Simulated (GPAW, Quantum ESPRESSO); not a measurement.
# Core-hole calculation of the Mg K edge in MgO (Periclase, Fm-3m), part 2 of 4

Do two independent programs agree on the Mg K edge of MgO (Periclase, Fm-3m)? The same cell and functional are run with XSpectra and with GPAW.

Quantum ESPRESSO 7.5 and GPAW 26.7.0; core-hole supercells, plane-wave PAW PBE.

So far. Step 2 (Ground state of the crystal (Quantum ESPRESSO)): The mesh shows a gap of 4.68 eV, so the hole is first treated in a charged cell, without the excited electron. Step 3 (Spectrum without a core hole, Mg atom 1 (Quantum …): Main maxima below 24 eV (height): 4.7 eV (0.66), 9.2 eV (0.98), 12.2 eV (3.66), 18.6 eV (0.97), 20.6 eV (1.60) and 21.8 eV (1.28). A K edge sees empty p states on the absorber.

The database entry behind the starting cell differs from later determinations by our own check (about 0.1 % long), so it need not match the best structure at ambient conditions.

## Step 6: The atom with a core hole (Quantum ESPRESSO)

Level of this step: all-electron atom with a core hole and its PAW potential, PBE, scalar-relativistic (Quantum ESPRESSO).

The frozen core must hold the hole, so the absorber gets a data set of its own.

The input, Mg.pbe-nx-kjpaw-1sch.ld1.in:

```
&input
   title='Mg', zed=12., rel=1, iswitch=3, dft='PBE',
   config='1s1 2s2 2p6 3s2 3p1 3d-1'
/
&inputp
   file_pseudopw='Mg.pbe-nx-kjpaw-1sch.UPF', author='',
   lpaw=.true.,
   pseudotype=3,
   lloc=-1,
   rcloc=2.0,
   which_augfun='PSQ',
   rmatch_augfun_nc=.true.,
   nlcc=.true.,
   new_core_ps=.true.,
   rcore=1.6,
   tm=.true.,
   zval=3,
   lgipaw_reconstruction=.true., use_paw_as_gipaw=.true.
/
6
3S  1  0  2.00  0.00  1.80  2.10  0.0
3S  1  0  0.00  4.00  1.80  2.10  0.0
3P  2  1  1.00  0.00  1.80  2.10  0.0
3P  2  1  0.00  3.00  1.80  2.10  0.0
3D  3  2  0.00  0.10  1.80  2.10  0.0
3D  3  2  0.00  1.00  1.80  2.10  0.0
```

Run with:

```bash
ld1.x < Mg.pbe-nx-kjpaw-1sch.ld1.in > Mg.pbe-nx-kjpaw-1sch.ld1.out
```

The program printed:

```text
     [... banner and references ...]
PAW data will be used for GIPAW calculation
     --------------------------- All-electron run ----------------------------

     Mg
     scalar relativistic calculation

     atomic number is 12.00
     dft =PBE   lsd =0 sic =0 latt =0  beta=0.20 tr2=1.0E-14
     Exchange-correlation= PBE
                           (   1   4   3   4   0   0   0)
     mesh =1129 r(mesh) = 100.99726 a.u. xmin = -7.00 dx = 0.01250
     1 Ry =  13.60569312 eV, c = 137.03599908

     n l     nl                  e(Ry)          e(Ha)          e(eV)
     1 0     1S 1( 1.00)      -101.2275       -50.6137     -1377.2702
     2 0     2S 1( 2.00)        -7.5066        -3.7533      -102.1320
     2 1     2P 1( 6.00)        -5.1860        -2.5930       -70.5598
[...]
final scf error:  9.5E-15 reached in  32 iterations

     Etot =    -303.798208 Ry,    -151.899104 Ha,   -4133.385183 eV

     Ekin =     303.859868 Ry,     151.929934 Ha,    4134.224115 eV
     Encl =    -743.926233 Ry,    -371.963116 Ha,  -10121.632027 eV
     Eh   =     162.911612 Ry,      81.455806 Ha,    2216.525404 eV
     Exc  =     -26.643455 Ry,     -13.321728 Ha,    -362.502675 eV

     normalization and overlap integrals

     s(1S/1S) =  1.000000  <r> =   0.1274  <r2> =    0.0218  r(max) =   0.0833
     s(1S/2S) = -0.000599
     s(1S/3S) = -0.000153
     s(2S/2S) =  1.000000  <r> =   0.6486  <r2> =    0.5042  r(max) =   0.5169
     s(2S/3S) = -0.000077
     s(2P/2P) =  1.000000  <r> =   0.6047  <r2> =    0.4640  r(max) =   0.4285
     s(2P/3P) = -0.000050
     s(3S/3S) =  1.000000  <r> =   2.6054  <r2> =    7.9198  r(max) =   2.1492
     s(3P/3P) =  1.000000  <r> =   3.4034  <r2> =   13.9541  r(max) =   2.6250

[...]
final scf error:  9.5E-15 reached in  32 iterations

     Etot =    -303.798208 Ry,    -151.899104 Ha,   -4133.385183 eV

     Ekin =     303.859868 Ry,     151.929934 Ha,    4134.224115 eV
     Encl =    -743.926233 Ry,    -371.963116 Ha,  -10121.632027 eV
     Eh   =     162.911612 Ry,      81.455806 Ha,    2216.525404 eV
     Exc  =     -26.643455 Ry,     -13.321728 Ha,    -362.502675 eV

     normalization and overlap integrals

     s(1S/1S) =  1.000000  <r> =   0.1274  <r2> =    0.0218  r(max) =   0.0833
     s(1S/2S) = -0.000599
     s(1S/3S) = -0.000153
     s(2S/2S) =  1.000000  <r> =   0.6486  <r2> =    0.5042  r(max) =   0.5169
     s(2S/3S) = -0.000077
     s(2P/2P) =  1.000000  <r> =   0.6047  <r2> =    0.4640  r(max) =   0.4285
     s(2P/3P) = -0.000050
     s(3S/3S) =  1.000000  <r> =   2.6054  <r2> =    7.9198  r(max) =   2.1492
     s(3P/3P) =  1.000000  <r> =   3.4034  <r2> =   13.9541  r(max) =   2.6250

     ------------------------ End of All-electron run ------------------------

     ---------------------- Testing the pseudopotential ----------------------

     Mg
     scalar relativistic calculation

     atomic number is 12.00   valence charge is  3.00
     dft = SLA  PW   PBX  PBC   lsd =0 sic =0 latt =0  beta=0.20 tr2=1.0E-14
     mesh =1129 r(mesh) = 100.99726 xmin = -7.00 dx = 0.01250

     n l     nl             e AE (Ry)        e PS (Ry)    De AE-PS (Ry)
     1 0     3S   1( 2.00)       -0.54886       -0.54886        0.00000
     2 1     3P   1( 1.00)       -0.20784       -0.20784        0.00000

     eps = 2.2E-16  iter =  3

     Etot =    -303.798208 Ry,    -151.899104 Ha,   -4133.385183 eV
     Etotps =   -28.971871 Ry,     -14.485935 Ha,    -394.182379 eV

     Ekin =       5.460011 Ry,       2.730006 Ha,      74.287236 eV
     Encl =     -10.645357 Ry,      -5.322678 Ha,    -144.837460 eV
     Ehrt =       2.856930 Ry,       1.428465 Ha,      38.870511 eV
     Ecxc =     -26.643454 Ry,     -13.321727 Ha,    -362.502666 eV
     (Ecc =      -1.956605 Ry,      -0.978302 Ha,     -26.620962 eV)

     ---------------------- End of pseudopotential test ----------------------
```

Elapsed: 0.85 s, on 1 MPI rank of Intel Xeon Platinum 8375C at 2.90GHz (Ice Lake), shared host; peak memory 0.13 GiB.

Removing the core electron and adding it to the valence shell costs the free atom 1316.5 eV.

## Step 7: Supercell with FCH, Mg atom 1 (Quantum ESPRESSO)

The holes are 6.0 Å apart. The excited electron is left out and a uniform background balances the charge.

The input, scf.in:

```
&control
   calculation='scf', prefix='x', pseudo_dir='../pp', outdir='tmp', tprnfor=.true.
/
&system
   ibrav=0, nat=16, ntyp=3, nbnd=36
   ecutwfc=47, ecutrho=360
   occupations='fixed'
   tot_charge=1
/
&electrons
   conv_thr=1.6e-07, electron_maxstep=120
   mixing_beta=0.5
/
ATOMIC_SPECIES
Mg0 1.0 Mg.pbe-nx-kjpaw-1sch.UPF
Mg 1.0 Mg.pbe-nx-kjpaw.UPF
O 1.0 O.pbe-n-kjpaw.UPF
CELL_PARAMETERS angstrom
  0.00000000 4.21700000 4.21700000
  4.21700000 0.00000000 4.21700000
  4.21700000 4.21700000 0.00000000
ATOMIC_POSITIONS crystal
Mg0  0.00000000 0.00000000 0.00000000
Mg   0.00000000 0.00000000 0.50000000
Mg   0.00000000 0.50000000 0.00000000
Mg   0.50000000 0.00000000 0.00000000
Mg   0.00000000 0.50000000 0.50000000
Mg   0.50000000 0.00000000 0.50000000
Mg   0.50000000 0.50000000 0.00000000
Mg   0.50000000 0.50000000 0.50000000
O    0.25000000 0.25000000 0.25000000
O    0.25000000 0.25000000 0.75000000
O    0.25000000 0.75000000 0.25000000
O    0.75000000 0.25000000 0.25000000
O    0.25000000 0.75000000 0.75000000
O    0.75000000 0.25000000 0.75000000
O    0.75000000 0.75000000 0.25000000
O    0.75000000 0.75000000 0.75000000
K_POINTS automatic
4 4 4 0 0 0
```

Run with:

```bash
OMP_NUM_THREADS=1 mpirun --oversubscribe --bind-to none -np 4 pw.x -nk 4 -in scf.in > scf.out
```

The program printed:

```text
     [... banner and references ...]
[banner, memory and clock lines left out]
using ibrav=0 with symmetry is DISCOURAGED, use correct ibrav instead

     G-vector sticks info

     bravais-lattice index     =            0
     lattice parameter (alat)  =      11.2698  a.u.
     unit-cell volume          =    1012.1326 (a.u.)^3
     number of atoms/cell      =           16
     number of atomic types    =            3
     number of electrons       =        64.00
     number of Kohn-Sham states=           36
     kinetic-energy cutoff     =      47.0000  Ry
     charge density cutoff     =     360.0000  Ry
     scf convergence threshold =      1.6E-07
     mixing beta               =       0.5000
     number of iterations used =            8  plain     mixing
     Exchange-correlation= SLA  PW   PBX  PBC
                           (   1   4   3   4   0   0   0)

     celldm(1)=  11.269833  celldm(2)=   0.000000  celldm(3)=   0.000000
     celldm(4)=   0.000000  celldm(5)=   0.000000  celldm(6)=   0.000000

     crystal axes: (cart. coord. in units of alat)
               a(1) = (   0.000000   0.707107   0.707107 )
               a(2) = (   0.707107   0.000000   0.707107 )
               a(3) = (   0.707107   0.707107   0.000000 )

     reciprocal axes: (cart. coord. in units 2 pi/alat)
               b(1) = ( -0.707107  0.707107  0.707107 )
               b(2) = (  0.707107 -0.707107  0.707107 )
               b(3) = (  0.707107  0.707107 -0.707107 )

     PseudoPot. #1 for Mg:     Pseudo is Projector augmented-wave + core cor, Zval =  3.0

     PseudoPot. #2 for Mg:     Pseudo is Projector augmented-wave + core cor, Zval =  2.0

     ../pp/O.pbe-n-kjpaw.UPF
[...]
Davidson diagonalization with overlap
     ethr =  1.26E-09,  avg # of iterations =  1.9

     total energy              =    -600.52869009 Ry
     estimated scf accuracy    <       0.00000030 Ry

     iteration # 43     ecut=    47.00 Ry     beta= 0.50
     Davidson diagonalization with overlap
     ethr =  4.67E-10,  avg # of iterations =  4.0

     End of self-consistent calculation

          k = 0.0000 0.0000 0.0000 (  5577 PWs)   bands (ev):

   -11.6176 -10.4543 -10.4543 -10.4543 -10.1692 -10.1692  -9.6904  -9.5890
     0.1940   1.2901   1.2901   1.2901   1.5000   1.5000   1.5000   4.3075
     4.3075   4.3075   4.3356   4.3356   4.3356   4.6603   4.6603   5.0090
     5.0090   5.0090   5.4107   5.4107   5.4107   5.8058   5.8058   5.8058
     9.9098  13.0818  13.0818  13.0818

     [... bands of 7 further k-points ...]

     highest occupied, lowest unoccupied level (ev):     5.8058    9.9098

!    total energy              =    -600.52869018 Ry
     total all-electron energy =     -4315.509600 Ry
     estimated scf accuracy    <          4.7E-09 Ry

     The total energy is the sum of the following terms:
     one-electron contribution =     -72.74962691 Ry
     hartree contribution      =      81.82280960 Ry
     xc contribution           =     -93.88646360 Ry
     ewald contribution        =    -214.59387651 Ry
     one-center paw contrib.   =    -301.12153275 Ry

     convergence has been achieved in  43 iterations

     Forces acting on atoms (cartesian axes, Ry/au):

     atom    1 type  1   force =     0.00000000   -0.00000000   -0.00000000
     atom    2 type  2   force =     0.00000000    0.00000000    0.00000000
     atom    3 type  2   force =    -0.00000000    0.00000000   -0.00000000
[...]
atom   15 type  3   force =    -0.00000000    0.00000000    0.06010514
     atom   16 type  3   force =    -0.00000000   -0.00000000    0.00000000

     Total force =     0.147227     Total SCF correction =     0.000037

     XML data file, charge density, pseudopotentials, collected wavefunctions
```

Run time: 86 s. Hardware: 4 MPI ranks; peak memory 0.23 GiB.

Energy with the hole: -58715.499 eV, cores included.

## Step 8: Spectrum with FCH, Mg atom 1 (Quantum ESPRESSO)

The Lanczos recursion gives the spectrum without computing empty bands; each polarisation needs a run of its own on the full k mesh. xe0 is set between filled and empty states, and states below it are cut. The file of filecore holds the core orbital, taken from the hole-free data set.

The input, xspectra.in:

```
&input_xspectra
   calculation='xanes_dipole', edge='K'
   prefix='x', outdir='tmp', xiabs=1, xe0=7.8578
   xonly_plot=.false., x_save_file='xanes.sav'
   xniter=3000, xcheck_conv=20, xerror=0.005
   xcoordcrys=.false., xepsilon(1)=1, xepsilon(2)=0, xepsilon(3)=0
/
&plot
   xnepoint=413, xemin=-10, xemax=45, terminator=.true., cut_occ_states=.true.
   xgamma=0.4
/
&pseudos
   filecore='../Mg.wfc'
/
&cut_occ
   cut_desmooth=0.1, cut_stepl=0.05, cut_stepu=0.05, cut_ierror=1e-5
/
5 5 5 0 0 0
```

Run with:

```bash
OMP_NUM_THREADS=1 mpirun --oversubscribe --bind-to none -np 4 xspectra.x -nk 4 -in xspectra.in > xspectra.out
```

The program printed:

```text
     [... banner and references ...]
Reading input_file

     calculation: xanes_dipole

     xepsilon  [cartesian coordinates]:   1.000000   0.000000   0.000000

     xonly_plot: FALSE
        => complete calculation: Lanczos + spectrum plot

     filecore (core-wavefunction file): ../Mg.wfc

     main plot parameters:
        cut_occ_states: TRUE
        gamma_mode:  constant
        -> using xgamma [eV]:  0.40
        xemin [eV]: -10.00
        xemax [eV]:  45.00
        xnepoint:  413
        xe0 [eV]:   7.857800 (energy zero read in input file)

     WARNING: variable ef_r is obsolete

                      Reading SCF save directory: x.save

     tmp/x.save/

     Exchange-correlation= PBE
                           (   1   4   3   4   0   0   0)

     G-vector sticks info

                           Getting the Fermi energy

     From SCF save directory:
        ehomo [eV]:    5.8058 (highest occupied level)
        elumo [eV]:    9.9098 (lowest occupied level)
        ef    [eV]:    5.8058

     -> ef (in eV) will be written in x_save_file

                           Energy zero of the spectrum

     -> ef will NOT be used as energy zero of the spectrum
       (because xe0 read in input file)

     G-vector sticks info

     bravais-lattice index     =            0
     lattice parameter (alat)  =      11.2698  a.u.
     unit-cell volume          =    1012.1326 (a.u.)^3
     number of atoms/cell      =           16
     number of atomic types    =            3
     number of electrons       =        64.00
     number of Kohn-Sham states=           36
     kinetic-energy cutoff     =      47.0000  Ry
     charge density cutoff     =     360.0000  Ry
     Exchange-correlation= PBE
                           (   1   4   3   4   0   0   0)

     celldm(1)=  11.269833  celldm(2)=   0.000000  celldm(3)=   0.000000
     celldm(4)=   0.000000  celldm(5)=   0.000000  celldm(6)=   0.000000

     crystal axes: (cart. coord. in units of alat)
               a(1) = (   0.000000   0.707107   0.707107 )
               a(2) = (   0.707107   0.000000   0.707107 )
               a(3) = (   0.707107   0.707107   0.000000 )

     reciprocal axes: (cart. coord. in units 2 pi/alat)
               b(1) = ( -0.707107  0.707107  0.707107 )
               b(2) = (  0.707107 -0.707107  0.707107 )
               b(3) = (  0.707107  0.707107 -0.707107 )

     PseudoPot. #1 for Mg:     Pseudo is Projector augmented-wave + core cor, Zval =  3.0

     PseudoPot. #2 for Mg:     Pseudo is Projector augmented-wave + core cor, Zval =  2.0

     ../pp/O.pbe-n-kjpaw.UPF
     Pseudo is Projector augmented-wave + core cor, Zval =  6.0
     Shape of augmentation charge: PSQ
     Using radial grid of 1095 points,  4 beta functions with:
                l(1) =   0
                l(2) =   0
                l(3) =   1
                l(4) =   1
     Q(r) pseudized with 0 coefficients

     atomic species   valence    mass     pseudopotential
     Mg0               3.00     1.00000     Mg( 1.00)
     Mg                2.00     1.00000     Mg( 1.00)
     O                 6.00     1.00000     O ( 1.00)

     48 Sym. Ops., with inversion, found

   Cartesian axes

     site n.     atom                  positions (alat units)
         1        Mg0    tau(   1) = (   0.0000000   0.0000000   0.0000000  )
         2        Mg     tau(   2) = (   0.3535534   0.3535534   0.0000000  )
         3        Mg     tau(   3) = (   0.3535534   0.0000000   0.3535534  )
         4        Mg     tau(   4) = (   0.0000000   0.3535534   0.3535534  )
         5        Mg     tau(   5) = (   0.7071068   0.3535534   0.3535534  )
         6        Mg     tau(   6) = (   0.3535534   0.7071068   0.3535534  )
         7        Mg     tau(   7) = (   0.3535534   0.3535534   0.7071068  )
         8        Mg     tau(   8) = (   0.7071068   0.7071068   0.7071068  )
         9        O      tau(   9) = (   0.3535534   0.3535534   0.3535534  )
        10        O      tau(  10) = (   0.7071068   0.7071068   0.3535534  )
[...]
13        O      tau(  13) = (   1.0606602   0.7071068   0.7071068  )
        14        O      tau(  14) = (   0.7071068   1.0606602   0.7071068  )
        15        O      tau(  15) = (   0.7071068   0.7071068   1.0606602  )
        16        O      tau(  16) = (   1.0606602   1.0606602   1.0606602  )

     number of k points=   125

     Number of k-points >= 100: set verbosity='high' to print them.

     Dense  grid:   116749 G-vectors     FFT dimensions: (  72,  72,  72)

     Smooth grid:    44039 G-vectors     FFT dimensions: (  50,  50,  50)

     The potential is recalculated from file :
     tmp/x.save/charge-density

     Starting wfcs are   64 atomic wfcs
     Checking if some PAW data can be deallocated...

               Reading core wavefunction file for the absorbing atom

     ../Mg.wfc successfully read

                              Attributing the PAW radii
                     for the absorbing atom [units: Bohr radius]

        PAW proj 1: r_paw(l= 0)= 3.15  (1.5*r_cut)
        PAW proj 2: r_paw(l= 0)= 3.15  (1.5*r_cut)
        PAW proj 3: r_paw(l= 1)= 3.15  (1.5*r_cut)
        PAW proj 4: r_paw(l= 1)= 3.15  (1.5*r_cut)
        PAW proj 5: r_paw(l= 2)= 3.15  (1.5*r_cut)
        PAW proj 6: r_paw(l= 2)= 3.15  (1.5*r_cut)

        NB: The calculation will not necessary use all these r_paw values.
            - For a edge in the electric-dipole approximation,
              only the r_paw(l=1) values are used.
            - For a K edge in the electric-quadrupole approximation,
              only the r_paw(l=2) values are used.

            - For a L2 or L3 edge in the electric-quadrupole approximation,

              all projectors (s, p and d) are used.

                          Starting XANES calculation
                     in the electric dipole approximation

     Method of calculation based on the Lanczos recursion algorithm
        - STEP 1: Construction of a kpoint-dependent Lanczos basis,
          in which the Hamiltonian is tridiagonal (each 'iter'
          corresponds to the calculation of one more Lanczos vector)
        - STEP 2: Calculation of the cross-section as a continued fraction
          averaged over the k-points.

     ... Begin STEP 1 ...

        Radial transition matrix element(s) used in the calculation of the
        initial vector of the Lanczos basis (|tilde{phi}_abs> normalized)
        | For PAW proj. (l=1) #1: radial matrix element =   0.027604664
        | For PAW proj. (l=1) #2: radial matrix element =   0.044924235

NB: the    32 k-point are not all listed below because npool=  4
        |-------------------------------------------------------------
        ! k-point #     1:  ( 0.0000,  0.0000,  0.0000),  0.0160,   1
        |-------------------------------------------------------------
 okvan= T
        |   Norm of the initial Lanczos vector: 0.28679926E-01
        |   Estimated error at iter     20:   1.00622923
        |   Estimated error at iter     40:   0.50533033
        |   Estimated error at iter     60:   0.39163849
        |   Estimated error at iter     80:   0.38999857
        |   Estimated error at iter    100:   0.10235318
        !   => CONVERGED at iter    120 with error=  0.00469911
        |-------------------------------------------------------------
        ! k-point #     2:  ( 0.1414,  0.1414, -0.1414),  0.0160,   1
        |-------------------------------------------------------------
 okvan= T
        |   Norm of the initial Lanczos vector: 0.28679915E-01
[...]
!   => CONVERGED at iter    420 with error=  0.00210521
        |-------------------------------------------------------------
     [... 29 further k-points ...]
        ! k-point #    32:  ( 0.1414,  0.1414,  0.1414),  0.0160,   1
        |-------------------------------------------------------------
 okvan= T
        |   Norm of the initial Lanczos vector: 0.28679915E-01
[...]
|   Estimated error at iter    360:   0.00791012
        |   Estimated error at iter    380:   0.00946765
        |   Estimated error at iter    400:   0.00980925
        !   => CONVERGED at iter    420 with error=  0.00224885

     Results of STEP 1 successfully written in x_save_file
     x_save_file name:
     ->  xanes.sav
     x_save_file version:  2

     ... End STEP 1 ...

     ... Begin STEP 2 ...

     The spectrum is calculated using the following parameters:
        xe0 [eV]:    7.8578
        the occupied states are elimintate from the spectrum
        xemin [eV]: -10.00
        xemax [eV]:  45.00
        xnepoint:  413
        constant broadening parameter [eV]:    0.400
        Core level energy [eV]:  -1303.
         (from electron binding energy of neutral atoms in X-ray data booklet)

     Cross-section successfully written in xanes.dat

     ... End STEP 2 ...

                                END JOB XSpectra
```

Elapsed: 99 s, on 4 MPI ranks; peak memory 0.19 GiB.

The Mg K spectrum, Mg atom 1, full core hole (charged cell) (energy from the lowest empty level; intensity scaled to a mean of 1 over the first 20 eV; the points at xe0, where the cut of filled states can leave a spike, are interpolated):

```tsv
E (eV)	intensity
-2.0	0.03
-1.0	0.04
0.0	0.06
1.0	0.10
2.0	0.20
3.0	0.73
4.0	1.33
5.0	1.45
6.0	1.22
7.0	0.82
8.0	1.57
9.0	1.69
10.0	2.03
11.0	2.21
12.0	1.71
13.0	0.76
14.0	0.67
15.0	0.53
16.0	0.46
17.0	0.50
18.0	0.53
19.0	0.66
20.0	0.89
21.0	0.74
22.0	0.79
23.0	0.86
24.0	0.99
25.0	0.80
26.0	0.44
27.0	0.43
28.0	0.42
29.0	0.39
30.0	0.41
31.0	0.32
32.0	0.34
```

Main maxima below 24 eV (height): 4.5 eV (1.66), 5.7 eV (1.35), 8.5 eV (2.19), 11.4 eV (2.42), 20.0 eV (0.90) and 21.5 eV (0.88). 

The hole costs E(hole) − E(ground) = 1305.79 eV, and the lowest empty level of the hole cell lies at 9.91 eV, which puts the zero at 1315.70 eV. One term is added: -12.99 eV, since the hole is spin-paired here and a spin-polarised one costs that much less in the free atom (computed apart). The photon energy is then 1302.71 eV. The tabulated edge of the element is 1303 eV. The functional and the charged cell's background leave an error of a few eV in such absolute values.

(Continued in part 3 of 4.)

[Banner, clock and machine lines of the logs are left out without a mark of their own.]

[Logs are printed without paths, hosts, clocks, repeated set-up lines and the standing remarks that a program may print on its own settings, such as how far it seeks lower states.]

[Hosts, paths, dates, database ids (printed as entryN), source tags and the programs' standing remarks are cut or masked in the printed files.]

[Lists of maxima count a maximum above −3 eV only where it reaches 4 % of the highest in the window and stands out from its surroundings by 2 % of it (1.5 % where it reaches 55 %); shoulders and weaker maxima are passed over, and of the rest the first, up to two pre-edge ones and the few strongest are named.]
